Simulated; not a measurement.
**Stack of Hf2CS2 MXene under blue phosphorene, shifted by a third of the diagonal in a perpendicular field**

Aim: how the stack of Hf2CS2 MXene under blue phosphorene, shifted by a third of the diagonal screens a field along its normal, and what the field does to its bands. A positive field points along +c.

Method: plane-wave DFT, PBE-D4, built-in PAW, in the first sound run; inputs show where later runs differ.

**1. The starting structure**

The cell holds 7 atoms: 2 S, 2 Hf, 1 C and 2 P. Its edges and angles: a = 3.284 Å, b = 3.284 Å, c = 52.160 Å, α = 90.0°, β = 90.0°, γ = 120.0°. Regions: layer 1: Hf2CS2 MXene, 5 atoms (2 S, 2 Hf and 1 C); layer 2: blue phosphorene, 2 atoms (2 P). Vacuum lies along c.

**2. Relaxation**

The starting cell is a guess, so the in-plane lattice and the atoms are relaxed first, with the slab cut off from its images along the normal.

Contents of input.yaml:

```yaml
crystal:
  lattice:
    - [3.2845, 0.0, 0.0]
    - [-1.64225, 2.8444604387, 0.0]
    - [0.0, 0.0, 52.1602985317]
  atoms:
    - { symbol: S, position: [0.3333333333, 0.6666666667, 0.3987707238] }
    - { symbol: Hf, position: [0.6666666667, 0.3333333333, 0.4335174094] }
    - { symbol: C, position: [0.0, 0.0, 0.4583974773] }
    - { symbol: Hf, position: [0.3333333333, 0.6666666667, 0.4832775454] }
    - { symbol: S, position: [0.6666666667, 0.3333333333, 0.5180242309] }
    - { symbol: P, position: [0.0, 0.0, 0.5774564061] }
    - { symbol: P, position: [0.6666666667, 0.3333333333, 0.6012292762] }
  periodic: [true, true, false]
kpoints:
  mp_grid: { grid: [12, 12, 1] }
hamiltonian:
  xc: pbe
  dispersion: d4
scf:
  occupations: { method: fermi_dirac, width: 0.05 }
  convergence: { dr2_threshold: 1.0e-09 }
relax:
  f_tol: 0.004
  max_steps: 90
  cell: {}
output:
  write_potential: true
  write_density: true
  volumetric_format: npy
```

Run with:

```bash
dft run input.yaml --threads 4 --pin off --max-ram 6144MiB --backend cpu --events-out ev --progress --plain --runs-dir out
```

Numbers of over 12 decimals in the logs are rounded to 6 here.

The log of the run:

```text
Warning: relax.cell: scf.convergence.dr2_threshold = 1e-9 eV is looser than the 1.65591945063e-10 eV advised for a relaxation that steers and ends on the stress (1e-10 eV for each atom of the cell: 7, times the square of relax.cell.stress_2d_tol = 0.05 N/m over 20.6 Å (the atoms' height at the walk's start and 5 Å past either face), 2.432e-2 GPa, over a crystal's default 0.05). What an SCF threshold leaves in a stress goes as its square root, and in the free energy as the threshold itself, and one threshold admits the most on a small cell: [figures from the program's tests cut] Set scf.convergence.dr2_threshold to 1.65591945063e-10 eV or tighter. [rest of the remark cut]
Engine: dft, aarch64-unknown-linux-gnu
Pseudopotentials: kind: paw
Pseudopotential: S, paw, valence charge 6, recommended cutoff 420 eV (normal), S.paw
Pseudopotential: Hf, paw, valence charge 26, recommended cutoff 420 eV (normal), Hf.paw
Pseudopotential: C, paw, valence charge 4, recommended cutoff 420 eV (normal), C.paw
Pseudopotential: P, paw, valence charge 5, recommended cutoff 420 eV (normal), P.paw
Functional definition: PBE
  parameter kappa = 0.804
  parameter beta = 0.066725
  exchange = pbe_x(kappa = kappa, mu = beta*pi^2/3)
  correlation = pbe_c(beta = beta)
Crystal: 7 atoms, lattice volume = 487.314 Å³
Basis set: ecut = 420 eV, 9715 PW (Γ), exchange–correlation on 48×48×720 points (8 copies of the dense FFT grid, shifted against one another)
Bands: 47, of which v1, the nominal top of the filled ones, is band 39 counted from 1 (38 counted from 0)
Symmetry: 6 space group operations
Space group: P3m1 (ITA 156), of the structure as read, at distance tolerance 7.9e-5 Å
k-points: 19 of 144 (time reversal used)
Non-local potential: S, projectors of the file, l = 0: 2, l = 1: 2, l = 2: 2
Non-local potential: Hf, projectors of the file, l = 0: 3, l = 1: 2, l = 2: 2, l = 3: 3
Non-local potential: C, projectors of the file, l = 0: 2, l = 1: 2, l = 2: 1
Non-local potential: P, projectors of the file, l = 0: 2, l = 1: 2, l = 2: 2
PAW form: soft (Blöchl's): semilocal exchange-correlation on the pseudo side does not see the compensation charge
PAW one-centre angular grid: S, 110 points (default); XC on 64 Gauss nodes
PAW one-centre angular grid: Hf, 590 points (default); XC on 64 Gauss nodes
PAW one-centre angular grid: C, 110 points (default); XC on 64 Gauss nodes
PAW one-centre angular grid: P, 110 points (default); XC on 64 Gauss nodes
Initial density: superposition of atomic densities (neutral atoms: chi_scale 0, normalization atom), corrected by the library's trained network
Initial wavefunctions: pseudopotential atomic-orbital guess
Functional: x = pbe(κ = 0.804, μ = 0.219515), c = pbe(β = 0.066725)
SCF iter   1: F=—  HF=-35016.412665 eV  |F-HF|=—  |Δ(HF+E_count)|=         —  Δρ=1.86e-3  dr2=1.64e-1  ethr=1.77e-3  ⟨swp⟩=14.8  Hψ=6102  notcnv=0  defer=11
preconditioner: auto → LDOS  [insulator: Δε(μ)=0.170 eV  Ē_g=11.082 eV  σ=0.050 eV  W_gap=0.54  n_scr=32 (ndim 8)  ℏωp=13.2 eV  f_vac=0.728  D(μ)=2.23/eV (n_scr^D=14)  ε∞_Penn≈2.4  β→1.0]
SCF iter   2: F=—  HF=-35016.543920 eV  |F-HF|=—  |Δ(HF+E_count)|=   1.31e-1  Δρ=5.68e-3  dr2=7.75e0  ethr=2.10e-4  ⟨swp⟩=5.7  Hψ=2203  notcnv=0  defer=38  recentre
SCF iter   3: F=—  HF=-35016.405552 eV  |F-HF|=—  |Δ(HF+E_count)|=   1.38e-1  Δρ=1.25e-3  dr2=1.06e-1  ethr=2.10e-4  ⟨swp⟩=4.9  Hψ=1808  notcnv=0  defer=44
SCF iter   4: F=—  HF=-35016.398443 eV  |F-HF|=—  |Δ(HF+E_count)|=   7.11e-3  Δρ=7.53e-4  dr2=5.74e-2  ethr=1.36e-4  ⟨swp⟩=1.9  Hψ=1142  notcnv=0  defer=40
SCF iter   5: F=—  HF=-35016.394583 eV  |F-HF|=—  |Δ(HF+E_count)|=   3.86e-3  Δρ=3.47e-4  dr2=1.86e-2  ethr=7.36e-5  ⟨swp⟩=3.0  Hψ=1263  notcnv=0  defer=40
SCF iter   6: F=—  HF=-35016.394236 eV  |F-HF|=—  |Δ(HF+E_count)|=   3.47e-4  Δρ=2.75e-4  dr2=1.45e-2  ethr=2.39e-5  ⟨swp⟩=1.7  Hψ=1044  notcnv=0  defer=40
SCF iter   7: F=—  HF=-35016.393391 eV  |F-HF|=—  |Δ(HF+E_count)|=   8.45e-4  Δρ=1.47e-4  dr2=3.76e-3  ethr=1.86e-5  ⟨swp⟩=1.6  Hψ=954  notcnv=0  defer=40
SCF iter   8: F=—  HF=-35016.393298 eV  |F-HF|=—  |Δ(HF+E_count)|=   9.35e-5  Δρ=1.14e-4  dr2=2.23e-3  ethr=4.82e-6  ⟨swp⟩=2.2  Hψ=1240  notcnv=0  defer=42
SCF iter   9: F=—  HF=-35016.393136 eV  |F-HF|=—  |Δ(HF+E_count)|=   1.62e-4  Δρ=6.27e-5  dr2=9.63e-5  ethr=2.86e-6  ⟨swp⟩=2.2  Hψ=1033  notcnv=0  defer=42
SCF iter  10: F=—  HF=-35016.393077 eV  |F-HF|=—  |Δ(HF+E_count)|=   5.91e-5  Δρ=3.35e-5  dr2=1.42e-5  ethr=1.23e-7  ⟨swp⟩=2.9  Hψ=1769  notcnv=0  defer=40
SCF iter  11: F=—  HF=-35016.393085 eV  |F-HF|=—  |Δ(HF+E_count)|=   8.43e-6  Δρ=1.25e-5  dr2=1.24e-6  ethr=1.81e-8  ⟨swp⟩=3.0  Hψ=1893  notcnv=0  defer=40
SCF iter  12: F=—  HF=-35016.392956 eV  |F-HF|=—  |Δ(HF+E_count)|=   1.29e-4  Δρ=2.52e-6  dr2=5.95e-8  ethr=1.59e-9  ⟨swp⟩=3.3  Hψ=2101  notcnv=0  defer=40
SCF iter  13: F=—  HF=-35016.392956 eV  |F-HF|=—  |Δ(HF+E_count)|=   6.32e-9  Δρ=8.95e-7  dr2=1.69e-8  ethr=7.62e-11  ⟨swp⟩=3.1  Hψ=2156  notcnv=0  defer=40
SCF iter  14: F=—  HF=-35016.392956 eV  |F-HF|=—  |Δ(HF+E_count)|=   1.27e-8  Δρ=5.40e-7  dr2=2.99e-9  ethr=2.17e-11  ⟨swp⟩=3.2  Hψ=1694  notcnv=0  defer=40
SCF iter  15: F=-35016.392956 eV  HF=-35016.392956 eV  |F-HF|=3.20e-9  |Δ(HF+E_count)|=   6.93e-9  Δρ=1.28e-7  dr2=1.95e-10  ethr=1.28e-12  ⟨swp⟩=13.2  Hψ=8766  notcnv=0
SCF 1 converged in 15 iterations: F = -35016.392956 eV  dr2 = 1.95e-10
  greatest PAW one-centre occupation: 0.998 electrons in one spin orbital (limit 2), on the Hf atom at site 1 (counted from 0), in its partial waves of l = 0
relax step   1: F+E_penalty+E_count = -35016.39295625 eV  Δ(F+E_penalty+E_count) = +0.000e0 eV  max|allowed force component| = 2.070e0 eV/Å  Δτ_max = 0.0000 Å  P = +3.950 N/m  Ω = 487.314 Å³  fix = [c, alpha, beta]  reactions: c +0.000 N/m  (15 SCF iters, accepted)
Crystal: 7 atoms, lattice volume = 497.901 Å³
Basis set: ecut = 420 eV, 9895 PW (Γ), exchange–correlation on 48×48×720 points (8 copies of the dense FFT grid, shifted against one another)
Initial density: handed on by an earlier stage of this run
Initial wavefunctions: those handed on with the density
iter 1 solved again at ethr=2.97e-4 eV; its pass at ethr=3.10e-3 eV (dr2=2.32e-1 eV) is discarded
SCF iter   1: F=—  HF=-35016.863716 eV  |F-HF|=—  |Δ(HF+E_count)|=         —  Δρ=5.36e-3  dr2=2.58e-1  ethr=2.97e-4  ⟨swp⟩=4.1  Hψ=6923  notcnv=0  defer=2
[...]
relax step   5: F+E_penalty+E_count = -35016.94209932 eV  Δ(F+E_penalty+E_count) = +1.333e-3 eV  max|allowed force component| = 2.136e-1 eV/Å  Δτ_max = 0.1935 Å  P = -0.041 N/m  Ω = 515.356 Å³  energy of the carried Pulay correction = -3.021e-3 eV  fix = [c, alpha, beta]  (10 SCF iters, rejected (line search))
relax step   6: F+E_penalty+E_count = -35016.94866427 eV  Δ(F+E_penalty+E_count) = -5.232e-3 eV  max|allowed force component| = 1.124e-1 eV/Å  Δτ_max = 0.0773 Å  P = +0.017 N/m  Ω = 514.931 Å³  energy of the carried Pulay correction = -2.977e-3 eV  fix = [c, alpha, beta]  reactions: c +0.000 N/m  (10 SCF iters, accepted)
relax step   7: F+E_penalty+E_count = -35016.94927916 eV  Δ(F+E_penalty+E_count) = -6.149e-4 eV  max|allowed force component| = 7.041e-2 eV/Å  Δτ_max = 0.0341 Å  P = +0.016 N/m  Ω = 514.987 Å³  energy of the carried Pulay correction = -2.983e-3 eV  fix = [c, alpha, beta]  reactions: c +0.000 N/m  (9 SCF iters, accepted)
relax step   8: F+E_penalty+E_count = -35016.94950944 eV  Δ(F+E_penalty+E_count) = -2.303e-4 eV  max|allowed force component| = 1.101e-2 eV/Å  Δτ_max = 0.0055 Å  P = +0.008 N/m  Ω = 515.065 Å³  energy of the carried Pulay correction = -2.991e-3 eV  fix = [c, alpha, beta]  reactions: c +0.000 N/m  (8 SCF iters, accepted)
relax step   9: F+E_penalty+E_count = -35016.94951214 eV  Δ(F+E_penalty+E_count) = -2.698e-6 eV  max|allowed force component| = 1.159e-3 eV/Å  Δτ_max = 0.0014 Å  P = +0.001 N/m  Ω = 515.108 Å³  energy of the carried Pulay correction = -2.995e-3 eV  fix = [c, alpha, beta]  reactions: c +0.000 N/m  (6 SCF iters, accepted)
relax step  10: F+E_penalty+E_count = -35016.95337081 eV  Δ(F+E_penalty+E_count) = -3.859e-3 eV  max|allowed force component| = 2.141e-3 eV/Å  Δτ_max = 0.0000 Å  P = +0.053 N/m  Ω = 515.108 Å³  fix = [c, alpha, beta]  reactions: c +0.000 N/m  stress off target by 5.32e-2 N/m on what of the cell is left free  SCF on the basis re-selected at this cell (its energy is not comparable with the rows above)  (6 SCF iters)
relax step  11: F+E_penalty+E_count = -35016.95335721 eV  Δ(F+E_penalty+E_count) = +1.360e-5 eV  max|allowed force component| = 2.109e-3 eV/Å  Δτ_max = 0.0015 Å  P = +0.000 N/m  Ω = 515.313 Å³  energy of the carried Pulay correction = -1.992e-5 eV  fix = [c, alpha, beta]  reactions: c +0.000 N/m  (6 SCF iters, accepted)
iter 1 solved again at ethr=3.71e-7 eV; its pass at ethr=3.10e-3 eV (dr2=2.90e-4 eV) is discarded
SCF iter   1: F=—  HF=-35016.953598 eV  |F-HF|=—  |Δ(HF+E_count)|=         —  Δρ=2.08e-6  dr2=2.60e-8  ethr=3.71e-7  ⟨swp⟩=6.1  Hψ=10219  notcnv=0
eigensolver tolerance schedule: the retry pair's looser diagonalisation over-reported the residual by 11130.18 of it (diagonalisation noise at an unbounded share of the residual, at the tolerance the schedule requests for it); recorded, not acted on — ethr = c·dr2/N_el stays at c = 1.0e-1
SCF iter   2: F=—  HF=-35016.953384 eV  |F-HF|=—  |Δ(HF+E_count)|=   2.14e-4  Δρ=3.30e-6  dr2=1.19e-7  ethr=3.34e-11  ⟨swp⟩=6.8  Hψ=4460  notcnv=0
SCF iter   3: F=—  HF=-35016.953384 eV  |F-HF|=—  |Δ(HF+E_count)|=   1.91e-8  Δρ=1.25e-6  dr2=8.68e-9  ethr=3.34e-11  ⟨swp⟩=3.4  Hψ=2056  notcnv=0
SCF iter   4: F=—  HF=-35016.953384 eV  |F-HF|=—  |Δ(HF+E_count)|=   1.40e-7  Δρ=8.37e-7  dr2=4.85e-9  ethr=1.11e-11  ⟨swp⟩=2.9  Hψ=1498  notcnv=0
SCF iter   5: F=-35016.953384 eV  HF=-35016.953384 eV  |F-HF|=2.13e-8  |Δ(HF+E_count)|=   1.16e-7  Δρ=1.15e-7  dr2=9.38e-11  ethr=1.28e-12  ⟨swp⟩=16.3  Hψ=9489  notcnv=0
SCF 12 converged in 5 iterations: F = -35016.953384 eV  dr2 = 9.38e-11
relax step  12: F+E_penalty+E_count = -35016.95338448 eV  Δ(F+E_penalty+E_count) = -2.727e-5 eV  max|allowed force component| = 2.118e-3 eV/Å  Δτ_max = 0.0000 Å  P = +0.000 N/m  Ω = 515.313 Å³  fix = [c, alpha, beta]  reactions: c +0.000 N/m  stress off target by 2.31e-4 N/m on what of the cell is left free  SCF on the basis re-selected at this cell (its energy is not comparable with the rows above)  (5 SCF iters)
basis re-selected at this cell: Δ(F+E_penalty+E_count) = -2.727e-5 eV, ΔP = +0.000 N/m vs the last step (what re-selecting the basis moved, of the pressure what is left beyond the Pulay correction that the steps carried, after the strain that the cell walked since its last selection, with what the two solves' SCF thresholds leave and, on support functions, any second-order correction that the steps lacked; it is no m [...]
WARN: The output density's exchange-correlation potential varies sharply where the density is thin. Do not read a vacuum level from v_tot or v_xc, or from such a field of the output density. On a cell that repeats whose density bears no net charge and no dipole along the vacuum's axis use v_es (v_loc + v_h of the components); under efield.dipole_correction with no amplitude use v_es + v_field, which holds any externa [...]
SCF converged after 5 iterations
Free energy (F): -35016.953384 eV
Harris-Foulkes:  -35016.953384 eV  (|F-HF|=2.13e-8)
Internal energy: -35016.942766 eV  (E = F + TS)
E sigma→0 (E₀):  -35016.948075 eV
Entropy (-TS):   -0.010619 eV (-1.517 meV/atom)
Fermi energy:    -5.632898 eV
--- Per-component energies (eV) ---
  E_band       = -1546.626634
  E_kinetic    = 1286.664373
  E_local      = -575673.954573  (includes V_loc(G=0)·N_el)
  E_nonlocal   = -2335.712912
  E_hartree    = 286625.202090
  E_xc         = -965.635934
  E_vxc        = -888.862810  (∫ρ·V_xc dr)
  E_paw        = -16293.397758  (= ΣΔE_a)
  E_vpaw       = 2814.838191  (= ΣTr[D̂ρ^β])
  E_aug_tail   = 0.000013  (compensation charges beyond the density's cutoff)
  E_ewald      = 272341.763388
  E_disp       = -1.871453  (pairwise vdW)
  E_smearing   = -0.010619  (= −TS)
  E_closure    = 0.000000  (closes the sum)
  Σ components = -35016.953384   (vs F -35016.953384, Δ=0.00e0)
--- Forces (eV/Å), atoms counted from 1 ---
  atom   1  S      0.00000000     0.00000000    -0.00069579
  atom   2  Hf     0.00000000    -0.00000000    -0.00164722
  atom   3  C      0.00000000    -0.00000000     0.00142133
  atom   4  Hf    -0.00000000     0.00000000     0.00093142
  atom   5  S      0.00000000    -0.00000000    -0.00028566
  atom   6  P      0.00000000     0.00000000    -0.00184418
  atom   7  P      0.00000000    -0.00000000     0.00211773
  max |Σ_I F_I| component: 2.38e-6 eV/Å
--- 2D stress c σ (N/m, compression-positive) ---
        0.000231      -0.000000      -0.000000
       -0.000000       0.000231      -0.000000
       -0.000000      -0.000000       0.000000
  P = ½ c Tr σ = 0.0002 N/m
--- Band table (eV; the first three rows and the last of 19) ---
  k-point 0: bands = [... 35 lower, -6.8880, -5.5676, -5.2417, -5.2417, -4.0459, -4.0459, -3.9081, -3.4469, ... 4 higher]
  k-point 1: bands = [... 35 lower, -6.6251, -6.0049, -5.5950, -5.5424, -4.1811, -3.7071, -3.5532, -3.3154, ... 4 higher]
  k-point 2: bands = [... 35 lower, -6.9872, -6.5533, -6.0872, -5.7616, -4.6923, -3.9205, -3.2006, -2.9612, ... 4 higher]
  k-point 18: bands = [... 35 lower, -8.1280, -7.9015, -7.8840, -7.6592, -4.1399, -2.7942, -2.7932, -2.7381, ... 4 higher]
  the weakly bound empty levels are not read free of the cell's end (no_gap_told)
--- Relaxed structure (10 steps of the walk, 9 accepted, 2 SCFs on fresh bases) ---
  F+E_penalty+E_count = -35016.95338448 eV   max|allowed force component| = 2.118e-3 eV/Å   (the final SCF, on the basis selected at the relaxed cell)
  cell:  # Å, volume = 515.3128 Å³
    - [3.377537, 0, 0]
    - [-1.688769, 2.925033, 0]
    - [0, 0, 52.1602985317]
  atoms:
    - { symbol: S, position: [0.333333, 0.666667, 0.406549] }
    - { symbol: Hf, position: [0.666667, 0.333333, 0.436694] }
    - { symbol: C, position: [1.598465074591452e-17, 7.652927322991153e-17, 0.462103] }
    - { symbol: Hf, position: [0.333333, 0.666667, 0.487039] }
    - { symbol: S, position: [0.666667, 0.333333, 0.517543] }
    - { symbol: P, position: [1.1778837267528676e-17, 6.811764627314241e-17, 0.568766] }
    - { symbol: P, position: [0.666667, 0.333333, 0.591979] }
```

The job ended after 2.8 min (4 threads of Arm Neoverse V1, shared host; peak memory 1.2 GiB; 11 min of CPU time).

The steps of the relaxation:

```csv
step,energy less that of the first step (eV),largest force component (eV/Å),volume (Å³)
1,0.0000,2.0702,487.31
2,-0.4085,1.1334,497.90
3,-0.4101,1.2737,524.14
4,-0.5505,0.1605,514.53
5,-0.5491,0.2136,515.36
6,-0.5557,0.1124,514.93
7,-0.5563,0.0704,514.99
8,-0.5566,0.0110,515.07
9,-0.5566,0.0012,515.11
10*,-0.5604,0.0021,515.11
11,-0.5604,0.0021,515.31
12*,-0.5604,0.0021,515.31
```

Relaxation steps marked * repeat the geometry before them on a plane-wave basis chosen anew for their cell, so energy and pressure can jump there. Relaxation step 5 was tried and not accepted.

The run keeps the 6 symmetry operations that it works with, so distortions that break them were not tested.

```csv
cell as run,before,after,change
a (Å),3.284,3.378,+2.8 %
b (Å),3.284,3.378,+2.8 %
```

The atoms that moved most (Å, along periodic axes as changes of fractional coordinates times the final cell, across vacuum about the mean position):

```csv
atom,dx,dy,dz,length
P7,0.000,0.000,-0.482,0.482
P6,0.000,0.000,-0.453,0.453
S1,0.000,0.000,0.406,0.406
Hf4,0.000,0.000,0.196,0.196
C3,0.000,0.000,0.193,0.193
Hf2,0.000,0.000,0.166,0.166
S5,0.000,0.000,-0.025,0.025
```

Numbers from this step:

```yaml
energy_at_zero_smearing: -35016.9481 eV
```

The lattice constant a goes from 3.284 to 3.378 Å.

[end of part 1 of 4]

[Logs are printed without paths, hosts, clocks, repeated set-up lines and the standing remarks that a program may print on its own settings, such as how far it seeks lower states.]

[Hosts, paths, dates, database ids (printed as entryN), source tags and the programs' standing remarks are cut or masked in the printed files.]

[Maps of the electrostatic potential energy from the program leave out the sawtooth potential of an applied field or a dipole correction, so their vacuum need not be flat; planar profiles and work functions include it.]
